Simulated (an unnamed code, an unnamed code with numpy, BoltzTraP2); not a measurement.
# Strain and the band edges of GePbSe2 (invented, alpha-NaFeO2 type), part 2 of 2

Aim: how do the band edges of GePbSe2 (invented, alpha-NaFeO2 type) move and split under small strains? The cell was relaxed beforehand at this level; its volume lies 3.3 % over that of the starting entry.

unnamed code; DFT PBE, scalar-relativistic, plane waves, PAW.

So far. Step 5 (Strained cell: uniform, -0.5 %): The pressure is 0.78 GPa.

### 9. Strained cell: along z, -0.5 %

The same strain reversed: the difference of the two runs gives the linear term.

The cell differs from the one that the last finished run ended in (a 7.355 → 7.290 Å, b 7.355 → 7.290 Å, c 7.355 → 7.290 Å, α 33.1 → 33.4°, β 33.1 → 33.4°, γ 33.1 → 33.4°).

Contents of input.yaml:

```yaml
crystal:
  lattice:
    - [2.094435059, 1.2092226451, 6.8773878913]
    - [-2.094435059, 1.2092226451, 6.8773878913]
    - [0.0, -2.4184452902, 6.8773878913]
  atoms:
    - { symbol: Ge, position: [1.0, 0.0, 0.0] }
    - { symbol: Pb, position: [0.5, 0.5, 0.5] }
    - { symbol: Se, position: [0.2587681866, 0.2587681866, 0.2587681866] }
    - { symbol: Se, position: [0.7412318134, 0.7412318134, 0.7412318134] }
kpoints:
  mp_grid: { grid: [9, 9, 9] }
hamiltonian:
  xc: pbe
scf:
  occupations: { method: gaussian, width: 0.01 }
  n_extra_bands: 7
output:
  forces: true
  stress: true
  eigenvalues: true
  eigenstates:
    kpoints:
      - [0.0, 0.5, 0.5]
      - [0.5, 0.0, 0.5]
      - [0.5, 0.5, 0.0]
      - [0.0, 0.0, 0.0]
      - [-0.27315924, -0.27315924, -0.398860457]
      - [-0.27315924, -0.398860457, -0.27315924]
      - [-0.398860457, -0.27315924, -0.27315924]
      - [0.0, 0.5, 0.5]
      - [0.5, 0.0, 0.5]
      - [0.5, 0.5, 0.0]
  write_potential: true
  volumetric_format: npy
relax:
  adjacent_minimum: "off"
  f_tol: 0.002
  max_steps: 30
```

Launch:

```bash
$ dft run input.yaml --threads 2 --pin off --max-ram 5120MiB --backend cpu --events-out ev --progress --plain --runs-dir out
```

Numbers of over 12 decimals in the logs are rounded to 6 here.

Log:

```text
[...]
Crystal: 4 atoms, lattice volume = 104.508 Å³
Basis set: ecut = 420 eV, 2003 PW (Γ), FFT grids on a1−a2, a2, −a2+a3, exchange–correlation on 60×100×60 points (8 copies of the dense FFT grid, shifted against one another)
Bands: 37, of which v1, the nominal top of the filled ones, is band 30 counted from 1 (29 counted from 0)
Symmetry: 12 space group operations
[...]
--- Relaxed structure (2 steps of the walk, 2 accepted, 0 SCFs on fresh bases) ---
  F+E_penalty+E_count = -27141.01928335 eV   max|allowed force component| = 1.863e-3 eV/Å
  atoms:
    - { symbol: Ge, position: [1.0, 5.551115123125783e-17, 0.0] }
    - { symbol: Pb, position: [0.5, 0.5, 0.5] }
    - { symbol: Se, position: [0.258804, 0.258804, 0.258804] }
    - { symbol: Se, position: [0.741196, 0.741196, 0.741196] }
[key lines of the parts left out:]
SCF converged after 4 iterations
Free energy (F): -27141.019283 eV
Fermi energy:    8.931591 eV
P = ⅓ Tr σ = 0.2499 GPa (2.499 kbar)
```

It took 16 s on 2 threads of Intel Xeon Platinum 8488C (Sapphire Rapids), shared host; peak memory 0.64 GiB; 31 s of CPU time.

From the run's Fermi level; bands 1 to 30 are filled. Levels at the listed points:

| k1 | k2 | k3 | band 28 (eV) | band 29 (eV) | band 30 (eV) | band 31 (eV) | band 32 (eV) | band 33 (eV) |
| --- | --- | --- | --- | --- | --- | --- | --- | --- |
| 0 | 0.5 | 0.5 | -1.664 | -1.658 | -0.0928 | 0.081 | 1.187 | 1.276 |
| 0.5 | 0 | 0.5 | -1.664 | -1.658 | -0.0928 | 0.081 | 1.187 | 1.276 |
| 0.5 | 0.5 | 0 | -1.664 | -1.658 | -0.0928 | 0.081 | 1.187 | 1.276 |
| 0 | 0 | 0 | -1.734 | -1.734 | -0.1356 | 0.1356 | 1.236 | 1.236 |
| -0.2732 | -0.2732 | -0.3989 | -1.608 | -0.8916 | -0.4795 | 0.7079 | 1.47 | 1.601 |
| -0.2732 | -0.3989 | -0.2732 | -1.608 | -0.8916 | -0.4795 | 0.7079 | 1.47 | 1.601 |
| -0.3989 | -0.2732 | -0.2732 | -1.608 | -0.8916 | -0.4795 | 0.7079 | 1.47 | 1.601 |
| 0 | 0.5 | 0.5 | -1.664 | -1.658 | -0.0928 | 0.081 | 1.187 | 1.276 |
| 0.5 | 0 | 0.5 | -1.664 | -1.658 | -0.0928 | 0.081 | 1.187 | 1.276 |
| 0.5 | 0.5 | 0 | -1.664 | -1.658 | -0.0928 | 0.081 | 1.187 | 1.276 |

### 10. Deformation potentials

Levels of different cells share no zero. Differences between bands need none; single edges are taken against a deep semicore band.

This step: DFT PBE, scalar-relativistic, plane waves, PAW (unnamed code with numpy post-processing).

This step gave:

```yaml
modulus_for_uniform_scaling_voigt: 51.3 GPa
conduction_volume_potential: -1.831 eV, from the deepest semicore band
valence_volume_potential: -4.75 eV, from the deepest semicore band
longitudinal_constants: 92.4, 92.4, 84.3 GPa, along x, y and z of the run's Cartesian frame, ions relaxed
effective_acoustic_potentials: 3.43, 5.53 eV, electrons and holes, as the scattering model takes them: the volume part, with a shear part where a uniaxial potential or b and d were obtained; below cubic symmetry the r.m.s. over the strain directions that were run, each counted once
bulk_modulus: 51.2 GPa
volume_deformation_potential_of_the_gap: 2.919 eV, dE_gap/dlnV
pressure_coefficient_of_the_gap: -57.8 meV/GPa
```

Central differences at +-0.005; hydro per unit volume strain; mean over a degenerate set; potential at the nuclei: smooth potential under a Gaussian of 0.2 Å, mean over atoms; neither reference gives absolute potentials. Deformation, by row:

| strain | band | point | kx (Å⁻¹) | ky (Å⁻¹) | kz (Å⁻¹) | dE/d(strain), from the electrostatic potential at the nuclei (eV) | the same from the deepest semicore band (eV) | lowest branch less the mean (eV) | highest branch less the mean (eV) |
| --- | --- | --- | --- | --- | --- | --- | --- | --- | --- |
| hydro | conduction | F | 0.75 | 0.433 | -0.303 | - | -1.831 | - | - |
| hydro | conduction | Γ | 0 | 0 | 0 | - | -1.984 | - | - |
| hydro | conduction | (0.27,0.27,0.4) | 0 | 0.218 | -0.286 | - | -2.422 | - | - |
| hydro | valence | F | 0.75 | 0.433 | -0.303 | - | -4.75 | - | - |
| xx | conduction | F | 0.75 | 0.433 | -0.303 | - | 0.908 | - | - |
| xx | conduction | F | 0 | -0.866 | -0.303 | - | -3.52 | - | - |
| xx | conduction | Γ | 0 | 0 | 0 | - | -4.387 | - | - |
| xx | conduction | (0.27,0.27,0.4) | 0 | 0.218 | -0.286 | - | -7.229 | - | - |
| xx | conduction | (0.27,0.27,0.4) | 0.189 | -0.109 | -0.286 | - | -3.066 | - | - |
| xx | valence | F | 0.75 | 0.433 | -0.303 | - | -2.426 | - | - |
| xx | valence | F | 0 | -0.866 | -0.303 | - | -6.831 | - | - |
| zz | conduction | F | 0.75 | 0.433 | -0.303 | - | -4.342 | - | - |
| zz | conduction | Γ | 0 | 0 | 0 | - | 2.833 | - | - |
| zz | conduction | (0.27,0.27,0.4) | 0 | 0.218 | -0.286 | - | 1.65 | - | - |
| zz | valence | F | 0.75 | 0.433 | -0.303 | - | -6.453 | - | - |

One per cent more volume, by uniform scaling, moves the gap of 0.18 eV by +29 meV.

### 11. What came out

| Quantity | Value |
| --- | --- |
| modulus for uniform scaling (Voigt) | 51.3 GPa |
| conduction volume potential | -1.831 eV, from the deepest semicore band |
| valence volume potential | -4.75 eV, from the deepest semicore band |
| longitudinal constants | 92.4, 92.4, 84.3 GPa, along x, y and z of the run's Cartesian frame, ions relaxed |
| effective acoustic potentials | 3.43, 5.53 eV, electrons and holes, as the scattering model takes them: the volume part, with a shear part where a uniaxial potential or b and d were obtained; below cubic symmetry the r.m.s. over the strain directions that were run, each counted once |
| bulk modulus | 51.2 GPa |
| volume deformation potential of the gap | 2.919 eV, dE_gap/dlnV |
| pressure coefficient of the gap | -57.8 meV/GPa |

The gap changes by 2.92 eV per unit of uniform volume strain, and by -58 meV per GPa of hydrostatic pressure. Uniform shrinking of the cell narrows the gap. Differences between bands need no reference. Shifts of a single edge depend on the reference, and the one used here is not absolute. Spin–orbit coupling is left out, which can shift and split bands of the heavier elements. The structure was built on a prototype and is not known to exist; its stability against other structures was not tested.

[Launcher and loader lines and one remark on files are left out of these logs.]

[Logs are printed without paths, hosts, clocks, repeated set-up lines and the standing remarks that a program may print on its own settings, such as how far it seeks lower states.]

[Hosts, paths, dates, database ids (printed as entryN), source tags and the programs' standing remarks are cut or masked in the printed files.]
